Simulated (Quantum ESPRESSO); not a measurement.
# GaP, zinc blende or diamond type, strained in the (001) plane, stepped through biaxial strain in the plane, part 5 of 6

Wanted: a table for GaP, zinc blende or diamond type, strained in the (001) plane against biaxial strain in the plane, and what can be fitted to it.

Quantum ESPRESSO 7.5; plane-wave DFT, PBE, GBRV ultrasoft pseudopotentials.

So far. Step 3 (Variable-cell relaxation, -4 %):  The last row is no step: it is a fresh SCF in the final cell with a new plane-wave basis, -4 meV from the row before. Step 6 (Relaxing cell and ions, -3 %):  The last row is no step: it is a fresh SCF in the final cell with a new plane-wave basis, -3 meV from the row before.

## Step 9: Relaxing cell and ions, 3 %

The input, m7.relax.in:

```
&control
  prefix = 'm7.relax'
  outdir = './out'
  pseudo_dir = './pseudo'
  nstep = 40
  forc_conv_thr = 0.001
  calculation = 'vc-relax'
/
&system
  ibrav = 0
  nat = 4
  ntyp = 2
  ecutwfc = 50
  ecutrho = 250
  occupations = 'fixed'
/
&electrons
  conv_thr = 1e-10
  mixing_beta = 0.6
  electron_maxstep = 120
/
&ions
/
&cell
  cell_dofree = 'z'
  press_conv_thr = 0.3
/
ATOMIC_SPECIES
  Ga  69.7230  ga_pbe_v1.4.uspp.F.UPF
  P   30.9738  p_pbe_v1.5.uspp.F.UPF
CELL_PARAMETERS angstrom
  4.01043128418000 0.00000000000000 0.00000000000000
  0.00000000000000 4.01043128418000 0.00000000000000
  0.00000000000000 0.00000000000000 5.49578715600000
ATOMIC_POSITIONS crystal
  Ga  0.000000000000 0.000000000000 0.000000000000
  P   0.500000000000 0.000000000000 0.250000002100
  Ga  0.500000000000 0.500000000000 0.500000000000
  P   0.000000000000 0.500000000000 0.749999997900
K_POINTS automatic
  6 6 6 0 0 0
```

Launch:

```console
OMP_NUM_THREADS=1 mpirun -n 4 pw.x -nk 4 -in m7.relax.in > m7.relax.out
```

The log of the run:

```text
[banner, memory and clock lines left out]
Program PWSCF v.7.5 starts
[...]
Message from routine setup:
[...]
number of electrons       =        48.00
     number of Kohn-Sham states=           24
     kinetic-energy cutoff     =      50.0000  Ry
     charge density cutoff     =     250.0000  Ry
[...]
number of k points=    40
[...]
Dense  grid:    39733 G-vectors     FFT dimensions: (  40,  40,  54)
[...]
Starting wfcs are   32 randomized atomic wfcs
[...]
estimated scf accuracy    <      12.77033774 Ry
[...]
estimated scf accuracy    <       7.69515827 Ry
[...]
estimated scf accuracy    <       0.55485733 Ry
[...]
estimated scf accuracy    <       0.03894670 Ry
[...]
estimated scf accuracy    <       0.00111709 Ry
[...]
estimated scf accuracy    <       0.00129803 Ry
[...]
estimated scf accuracy    <       0.00002047 Ry
[...]
estimated scf accuracy    <       0.00000428 Ry
[...]
estimated scf accuracy    <       0.00000043 Ry
[...]
estimated scf accuracy    <          4.5E-09 Ry
[...]
estimated scf accuracy    <       0.00000001 Ry
[...]
estimated scf accuracy    <          1.7E-09 Ry
[...]
highest occupied level (ev):     6.7170
!    total energy              =    -861.84191918 Ry
     estimated scf accuracy    <          3.6E-11 Ry
[...]
one-electron contribution =    -811.15952014 Ry
     hartree contribution      =     420.64058745 Ry
     xc contribution           =    -108.83149239 Ry
     ewald contribution        =    -362.49149410 Ry
     convergence has been achieved in  13 iterations
[...]
Total force =     0.000000     Total SCF correction =     0.000000
[...]
estimated scf accuracy    <       0.00000281 Ry
[...]
estimated scf accuracy    <       0.00000039 Ry
[...]
estimated scf accuracy    <       0.00000006 Ry
[...]
estimated scf accuracy    <          4.4E-09 Ry
[...]
estimated scf accuracy    <          3.8E-10 Ry
[...]
highest occupied level (ev):     6.7866
!    total energy              =    -861.84236647 Ry
     estimated scf accuracy    <          9.2E-11 Ry
[...]
one-electron contribution =    -810.20876578 Ry
     hartree contribution      =     420.25529988 Ry
     xc contribution           =    -108.84014338 Ry
     ewald contribution        =    -363.04875718 Ry
     convergence has been achieved in   6 iterations
[...]
Total force =     0.000000     Total SCF correction =     0.000000
[...]
WARNING: bfgs curvature condition failed, Theta= 0.970
[...]
estimated scf accuracy    <       0.00000342 Ry
[...]
estimated scf accuracy    <       0.00000047 Ry
[...]
estimated scf accuracy    <       0.00000007 Ry
[...]
estimated scf accuracy    <          5.3E-09 Ry
[...]
estimated scf accuracy    <          4.5E-10 Ry
[...]
estimated scf accuracy    <          1.0E-10 Ry
[...]
estimated scf accuracy    <          2.1E-12 Ry
[...]
highest occupied level (ev):     6.8636
!    total energy              =    -861.84275824 Ry
     estimated scf accuracy    <          9.3E-13 Ry
[...]
one-electron contribution =    -809.15368293 Ry
     hartree contribution      =     419.82767353 Ry
     xc contribution           =    -108.84970971 Ry
     ewald contribution        =    -363.66703914 Ry
     convergence has been achieved in   8 iterations
[...]
Total force =     0.000000     Total SCF correction =     0.000000
[...]
estimated scf accuracy    <       0.00000772 Ry
[...]
estimated scf accuracy    <       0.00000103 Ry
[...]
estimated scf accuracy    <       0.00000016 Ry
[...]
estimated scf accuracy    <       0.00000001 Ry
[...]
estimated scf accuracy    <          9.3E-10 Ry
[...]
estimated scf accuracy    <          1.8E-10 Ry
[...]
estimated scf accuracy    <          4.3E-12 Ry
[...]
estimated scf accuracy    <          1.8E-12 Ry
[...]
highest occupied level (ev):     6.9802
!    total energy              =    -861.84314704 Ry
     estimated scf accuracy    <          1.6E-13 Ry
[...]
one-electron contribution =    -807.55270417 Ry
     hartree contribution      =     419.17873171 Ry
     xc contribution           =    -108.86413621 Ry
     ewald contribution        =    -364.60503837 Ry
     convergence has been achieved in   9 iterations
[...]
Total force =     0.000000     Total SCF correction =     0.000000
[...]
estimated scf accuracy    <       0.00000979 Ry
[...]
estimated scf accuracy    <       0.00000129 Ry
[...]
estimated scf accuracy    <       0.00000020 Ry
[...]
estimated scf accuracy    <       0.00000001 Ry
[...]
estimated scf accuracy    <          1.1E-09 Ry
[...]
estimated scf accuracy    <          2.0E-10 Ry
[...]
estimated scf accuracy    <          5.1E-12 Ry
[...]
estimated scf accuracy    <          2.2E-12 Ry
[...]
highest occupied level (ev):     7.1122
!    total energy              =    -861.84329579 Ry
     estimated scf accuracy    <          2.4E-13 Ry
[...]
one-electron contribution =    -805.73465265 Ry
     hartree contribution      =     418.44157961 Ry
     xc contribution           =    -108.88038306 Ry
     ewald contribution        =    -365.66983969 Ry
     convergence has been achieved in   9 iterations
[...]
Total force =     0.000000     Total SCF correction =     0.000000
[...]
estimated scf accuracy    <          1.4E-09 Ry
[...]
estimated scf accuracy    <          2.0E-10 Ry
[...]
estimated scf accuracy    <          3.0E-11 Ry
[...]
estimated scf accuracy    <          2.2E-12 Ry
[...]
highest occupied level (ev):     7.1106
!    total energy              =    -861.84329581 Ry
     estimated scf accuracy    <          2.7E-13 Ry
[...]
one-electron contribution =    -805.75668903 Ry
     hartree contribution      =     418.45052033 Ry
     xc contribution           =    -108.88018708 Ry
     ewald contribution        =    -365.65694003 Ry
     convergence has been achieved in   5 iterations
[...]
Total force =     0.000000     Total SCF correction =     0.000000
[...]
number of electrons       =        48.00
     number of Kohn-Sham states=           24
     kinetic-energy cutoff     =      50.0000  Ry
     charge density cutoff     =     250.0000  Ry
[...]
number of k points=    40
[...]
Dense  grid:    38779 G-vectors     FFT dimensions: (  40,  40,  54)
[...]
Starting wfcs are   32 randomized atomic wfcs
[...]
estimated scf accuracy    <      15.10122123 Ry
[...]
estimated scf accuracy    <       9.90689640 Ry
[...]
estimated scf accuracy    <       0.87193968 Ry
[...]
estimated scf accuracy    <       0.11275937 Ry
[...]
estimated scf accuracy    <       0.00312338 Ry
[...]
estimated scf accuracy    <       0.00145307 Ry
[...]
estimated scf accuracy    <       0.00007654 Ry
[...]
estimated scf accuracy    <       0.00002294 Ry
[...]
```

Wall time 89 s (4 MPI ranks of Intel Xeon Platinum 8375C at 2.90GHz (Ice Lake), shared host); peak memory 0.47 GiB.

The steps of the relaxation:

```csv
step,energy less that of the first step (eV),largest force (eV/Å),volume (Å³)
1,0.0000,0.0000,88.39
2,-0.0061,0.0000,87.99
3,-0.0114,0.0000,87.55
4,-0.0167,0.0000,86.89
5,-0.0187,0.0000,86.15
6,-0.0187,0.0000,86.16
7,-0.0170,0.0000,86.16
```

```csv
"conventional cell, symmetrised",before,after,change
a (Å),4.010,4.010,-0.0 %
b (Å),4.010,4.010,-0.0 %
c (Å),5.496,5.357,-2.5 %
volume (Å³/atom),22.10,21.54,-2.5 %
```

 The last row is no step: it is a fresh SCF in the final cell with a new plane-wave basis, +2 meV from the row before.

This step gave:

```
free energy                    : -11725.9736 eV
valence top, on the run's zero : 7.111 eV
```

## Step 10: SCF with pw.x, 3 %

The input, m7.scf.in:

```
&control
  prefix = 'm7.scf'
  outdir = './out'
  pseudo_dir = './pseudo'
  calculation = 'scf'
  tprnfor = .true.
/
&system
  ibrav = 0
  nat = 4
  ntyp = 2
  ecutwfc = 40
  ecutrho = 200
  occupations = 'fixed'
  nbnd = 28
/
&electrons
  conv_thr = 1e-09
  mixing_beta = 0.6
  electron_maxstep = 120
/
ATOMIC_SPECIES
  Ga  69.7230  ga_pbe_v1.4.uspp.F.UPF
  P   30.9738  p_pbe_v1.5.uspp.F.UPF
CELL_PARAMETERS angstrom
  4.01043128400000 0.00000000000000 0.00000000000000
  0.00000000000000 4.01043128400000 0.00000000000000
  0.00000000000000 0.00000000000000 5.35708008800000
ATOMIC_POSITIONS crystal
  Ga  0.000000000000 0.000000000000 0.000000000000
  P   0.500000000000 0.000000000000 0.249999999900
  Ga  0.500000000000 0.500000000000 0.500000000000
  P   0.000000000000 0.500000000000 0.750000000100
K_POINTS automatic
  6 6 6 0 0 0
```

Launch:

```console
OMP_NUM_THREADS=1 mpirun -n 4 pw.x -nk 4 -in m7.scf.in > m7.scf.out
```

The log of the run:

```text
[banner, memory and clock lines left out]
Program PWSCF v.7.5 starts
[...]
Message from routine setup:
[...]
number of electrons       =        48.00
     number of Kohn-Sham states=           28
     kinetic-energy cutoff     =      40.0000  Ry
     charge density cutoff     =     200.0000  Ry
[...]
number of k points=    40
[...]
Dense  grid:    27761 G-vectors     FFT dimensions: (  36,  36,  45)
[...]
Starting wfcs are   32 randomized atomic wfcs
[...]
estimated scf accuracy    <      13.84232464 Ry
[...]
estimated scf accuracy    <       8.75109118 Ry
[...]
estimated scf accuracy    <       0.63809670 Ry
[...]
estimated scf accuracy    <       0.13084801 Ry
[...]
estimated scf accuracy    <       0.00018766 Ry
[...]
estimated scf accuracy    <       0.00016216 Ry
[...]
estimated scf accuracy    <       0.00007961 Ry
[...]
estimated scf accuracy    <       0.00000098 Ry
[...]
estimated scf accuracy    <       0.00000159 Ry
[...]
estimated scf accuracy    <       0.00000007 Ry
[...]
estimated scf accuracy    <          4.7E-09 Ry
[...]
highest occupied, lowest unoccupied level (ev):     7.1113    8.2204
!    total energy              =    -861.83776711 Ry
     estimated scf accuracy    <          9.1E-11 Ry
[...]
one-electron contribution =    -805.75951848 Ry
     hartree contribution      =     418.46095347 Ry
     xc contribution           =    -108.88226204 Ry
     ewald contribution        =    -365.65694005 Ry
     convergence has been achieved in  12 iterations
[...]
Total force =     0.000003     Total SCF correction =     0.000001
[...]
```

Run time: 12 s. Hardware: 4 MPI ranks; peak memory 0.38 GiB; 49 s of CPU time.

This step gave:

```
free energy                          : -11725.9002 eV
conduction bottom, on the run's zero : 8.220 eV
gap by band count                    : 1.109 eV
```

## Step 11: Complex bands with pwcond.x, 3 %

The input, m7.cbs.in:

```
&inputcond
  outdir = './out'
  prefixl = 'm7.scf'
  band_file = 'm7.cbs'
  ikind = 0
  ewind = 4.0
  epsproj = 1e-05
  nz1 = 7
  energy0 = 3.5
  denergy = -0.1
/
3
  0.00000000 0.00000000 1.00000000
  0.50000000 0.00000000 1.00000000
  0.50000000 0.50000000 1.00000000
46
```

Launch:

```console
OMP_NUM_THREADS=1 mpirun -n 4 pwcond.x -in m7.cbs.in > m7.cbs.out
```

The log of the run:

```text
[banner, memory and clock lines left out]
Program PWCOND v.7.5 starts
[citation notice left out]

[...]
./out/m7.scf.save/

     IMPORTANT: XC functional enforced from input :
     Exchange-correlation= PBE
                           (   1   4   3   4   0   0   0)
     Any further DFT definition will be discarded
     Please, verify this is what you really want

     Check: negative core charge=   -0.000001
     Reading collected, re-writing distributed wavefunctions

===== INPUT FILE containing the left lead =====

     GEOMETRY:

[...]
0.1452961  -0.0000000   3.4000000
  -0.3380646   0.0000000   3.4000000
  -0.4887835   0.0000000   3.4000000
[... further energies and points left out ...]
---  E-Ef =   -0.9000000  k =    0.5000000   0.5000000
---  ie =         45  ik =          3
 Nchannels of the left tip =            0
 Right moving states:
   k1(2pi/a)   k2(2pi/a)   E-Ef (eV)
 Left moving states:
   k1(2pi/a)   k2(2pi/a)   E-Ef (eV)

---  E-Ef =   -1.0000000  k =    0.5000000   0.5000000
---  ie =         46  ik =          3
 Nchannels of the left tip =            0
 Right moving states:
   k1(2pi/a)   k2(2pi/a)   E-Ef (eV)
 Left moving states:
   k1(2pi/a)   k2(2pi/a)   E-Ef (eV)

[...]
```

Wall time 3 min (4 MPI ranks); peak memory 0.36 GiB.

The run finished, but its numbers are not taken as the system's. The fault: open channels inside the gap, a failure of the reduced basis.

## Step 12: Variable-cell relaxation, 4 %

The input, m8.relax.in:

```
&control
  prefix = 'm8.relax'
  outdir = './out'
  pseudo_dir = './pseudo'
  nstep = 40
  forc_conv_thr = 0.001
  calculation = 'vc-relax'
/
&system
  ibrav = 0
  nat = 4
  ntyp = 2
  ecutwfc = 50
  ecutrho = 250
  occupations = 'fixed'
/
&electrons
  conv_thr = 1e-10
  mixing_beta = 0.6
  electron_maxstep = 120
/
&ions
/
&cell
  cell_dofree = 'z'
  press_conv_thr = 0.3
/
ATOMIC_SPECIES
  Ga  69.7230  ga_pbe_v1.4.uspp.F.UPF
  P   30.9738  p_pbe_v1.5.uspp.F.UPF
CELL_PARAMETERS angstrom
  4.04936751024000 0.00000000000000 0.00000000000000
  0.00000000000000 4.04936751024000 0.00000000000000
  0.00000000000000 0.00000000000000 5.49578715600000
ATOMIC_POSITIONS crystal
  Ga  0.000000000000 0.000000000000 0.000000000000
  P   0.500000000000 0.000000000000 0.250000002100
  Ga  0.500000000000 0.500000000000 0.500000000000
  P   0.000000000000 0.500000000000 0.749999997900
K_POINTS automatic
  6 6 6 0 0 0
```

Launch:

```console
OMP_NUM_THREADS=1 mpirun -n 4 pw.x -nk 4 -in m8.relax.in > m8.relax.out
```

The log of the run:

```text
[banner, memory and clock lines left out]
Program PWSCF v.7.5 starts
[...]
Message from routine setup:
[...]
number of electrons       =        48.00
     number of Kohn-Sham states=           24
     kinetic-energy cutoff     =      50.0000  Ry
     charge density cutoff     =     250.0000  Ry
[...]
number of k points=    40
[...]
Dense  grid:    40637 G-vectors     FFT dimensions: (  40,  40,  54)
[...]
Starting wfcs are   32 randomized atomic wfcs
[...]
estimated scf accuracy    <      12.66271444 Ry
[...]
estimated scf accuracy    <       7.63976178 Ry
[...]
estimated scf accuracy    <       0.54108991 Ry
[...]
estimated scf accuracy    <       0.03812488 Ry
[...]
estimated scf accuracy    <       0.00119353 Ry
[...]
estimated scf accuracy    <       0.00136766 Ry
[...]
estimated scf accuracy    <       0.00001930 Ry
[...]
estimated scf accuracy    <       0.00000304 Ry
[...]
estimated scf accuracy    <       0.00000020 Ry
[...]
estimated scf accuracy    <          6.0E-09 Ry
[...]
estimated scf accuracy    <       0.00000001 Ry
[...]
estimated scf accuracy    <          1.5E-09 Ry
[...]
highest occupied level (ev):     6.5142
!    total energy              =    -861.83783760 Ry
     estimated scf accuracy    <          3.9E-11 Ry
[...]
one-electron contribution =    -815.08121065 Ry
     hartree contribution      =     422.21964321 Ry
     xc contribution           =    -108.79288745 Ry
     ewald contribution        =    -360.18338271 Ry
     convergence has been achieved in  13 iterations
[...]
Total force =     0.000000     Total SCF correction =     0.000000
[...]
estimated scf accuracy    <       0.00000441 Ry
[...]
estimated scf accuracy    <       0.00000062 Ry
[...]
estimated scf accuracy    <       0.00000009 Ry
[...]
estimated scf accuracy    <          7.1E-09 Ry
[...]
estimated scf accuracy    <          6.4E-10 Ry
[...]
estimated scf accuracy    <          1.5E-10 Ry
[...]
highest occupied level (ev):     6.5996
!    total energy              =    -861.83856337 Ry
     estimated scf accuracy    <          2.8E-12 Ry
[...]
one-electron contribution =    -813.88446158 Ry
     hartree contribution      =     421.73292445 Ry
     xc contribution           =    -108.80347728 Ry
     ewald contribution        =    -360.88354896 Ry
     convergence has been achieved in   7 iterations
[...]
Total force =     0.000000     Total SCF correction =     0.000000
[...]
WARNING: bfgs curvature condition failed, Theta= 0.956
[...]
estimated scf accuracy    <       0.00000534 Ry
[...]
estimated scf accuracy    <       0.00000072 Ry
[...]
estimated scf accuracy    <       0.00000011 Ry
[...]
estimated scf accuracy    <          8.6E-09 Ry
[...]
estimated scf accuracy    <          7.0E-10 Ry
[...]
estimated scf accuracy    <          1.5E-10 Ry
[...]
estimated scf accuracy    <          2.9E-12 Ry
[...]
estimated scf accuracy    <          1.4E-12 Ry
[...]
highest occupied level (ev):     6.6944
!    total energy              =    -861.83921106 Ry
     estimated scf accuracy    <          2.1E-13 Ry
[...]
one-electron contribution =    -812.55343641 Ry
     hartree contribution      =     421.19154654 Ry
     xc contribution           =    -108.81518936 Ry
     ewald contribution        =    -361.66213184 Ry
     convergence has been achieved in   9 iterations
[...]
Total force =     0.000000     Total SCF correction =     0.000000
[...]
estimated scf accuracy    <       0.00001222 Ry
[...]
estimated scf accuracy    <       0.00000166 Ry
[...]
estimated scf accuracy    <       0.00000026 Ry
[...]
estimated scf accuracy    <       0.00000002 Ry
[...]
estimated scf accuracy    <          1.6E-09 Ry
[...]
estimated scf accuracy    <          3.6E-10 Ry
[...]
estimated scf accuracy    <          6.7E-12 Ry
[...]
estimated scf accuracy    <          4.7E-12 Ry
[...]
highest occupied level (ev):     6.8383
!    total energy              =    -861.83988303 Ry
     estimated scf accuracy    <          5.8E-13 Ry
[...]
one-electron contribution =    -810.52747302 Ry
     hartree contribution      =     420.36732786 Ry
     xc contribution           =    -108.83287751 Ry
     ewald contribution        =    -362.84686037 Ry
     convergence has been achieved in   9 iterations
[...]
Total force =     0.000000     Total SCF correction =     0.000000
[...]
estimated scf accuracy    <       0.00002276 Ry
[...]
estimated scf accuracy    <       0.00000302 Ry
[...]
estimated scf accuracy    <       0.00000048 Ry
[...]
estimated scf accuracy    <       0.00000004 Ry
[...]
estimated scf accuracy    <          2.7E-09 Ry
[...]
estimated scf accuracy    <          5.2E-10 Ry
[...]
estimated scf accuracy    <          1.3E-11 Ry
[...]
estimated scf accuracy    <          1.0E-11 Ry
[...]
highest occupied level (ev):     7.0369
!    total energy              =    -861.84021117 Ry
     estimated scf accuracy    <          9.0E-13 Ry
[...]
one-electron contribution =    -807.71860387 Ry
     hartree contribution      =     419.22417228 Ry
     xc contribution           =    -108.85711567 Ry
     ewald contribution        =    -364.48866392 Ry
     convergence has been achieved in   9 iterations
[...]
Total force =     0.000000     Total SCF correction =     0.000000
[...]
estimated scf accuracy    <          7.2E-09 Ry
[...]
estimated scf accuracy    <          1.0E-09 Ry
[...]
estimated scf accuracy    <          1.4E-10 Ry
[...]
estimated scf accuracy    <          1.1E-11 Ry
[...]
estimated scf accuracy    <          1.4E-12 Ry
[...]
highest occupied level (ev):     7.0334
!    total energy              =    -861.84021128 Ry
     estimated scf accuracy    <          3.0E-13 Ry
[...]
one-electron contribution =    -807.76827217 Ry
     hartree contribution      =     419.24439251 Ry
     xc contribution           =    -108.85668953 Ry
     ewald contribution        =    -364.45964208 Ry
     convergence has been achieved in   6 iterations
[...]
Total force =     0.000000     Total SCF correction =     0.000000
[...]
number of electrons       =        48.00
     number of Kohn-Sham states=           24
     kinetic-energy cutoff     =      50.0000  Ry
     charge density cutoff     =     250.0000  Ry
[...]
number of k points=    40
[...]
Dense  grid:    39187 G-vectors     FFT dimensions: (  40,  40,  54)
[...]
Starting wfcs are   32 randomized atomic wfcs
[...]
estimated scf accuracy    <      15.09436686 Ry
[...]
estimated scf accuracy    <       9.93819885 Ry
[...]
estimated scf accuracy    <       0.87082298 Ry
[...]
estimated scf accuracy    <       0.11301888 Ry
[...]
estimated scf accuracy    <       0.00436696 Ry
[...]
estimated scf accuracy    <       0.00121050 Ry
[...]
```

Run time: 90 s. Hardware: 4 MPI ranks; peak memory 0.48 GiB.

The steps of the relaxation:

```csv
step,energy less that of the first step (eV),largest force (eV/Å),volume (Å³)
1,0.0000,0.0000,90.12
2,-0.0099,0.0000,89.60
3,-0.0187,0.0000,89.04
4,-0.0278,0.0000,88.19
5,-0.0323,0.0000,87.04
6,-0.0323,0.0000,87.06
7,-0.0301,0.0000,87.06
```

```csv
"conventional cell, symmetrised",before,after,change
a (Å),4.049,4.049,-0.0 %
b (Å),4.049,4.049,-0.0 %
c (Å),5.496,5.310,-3.4 %
volume (Å³/atom),22.53,21.77,-3.4 %
```

The relaxed structure:

```xyz
4
Lattice="4.0494 0.0000 0.0000 0.0000 4.0494 0.0000 0.0000 0.0000 5.3096" Properties=species:S:1:pos:R:3 pbc="T T T"
Ga    0.0000    0.0000    0.0000
P     2.0247    0.0000    1.3274
Ga    2.0247    2.0247    2.6548
P     0.0000    2.0247    3.9822
```

 The last row is no step: it is a fresh SCF in the final cell with a new plane-wave basis, +2 meV from the row before.

This step gave:

- free energy: -11725.9312 eV
- valence top, on the run's zero: 7.033 eV

(Continued in part 6 of 6.)

[Logs are printed without paths, hosts, clocks, repeated set-up lines and the standing remarks that a program may print on its own settings, such as how far it seeks lower states.]

[Hosts, paths, dates, database ids (printed as entryN), source tags and the programs' standing remarks are cut or masked in the printed files.]

[Maps of the electrostatic potential energy from the unnamed code leave out the sawtooth potential of an applied field or a dipole correction, so their vacuum need not be flat; planar profiles and work functions include it.]
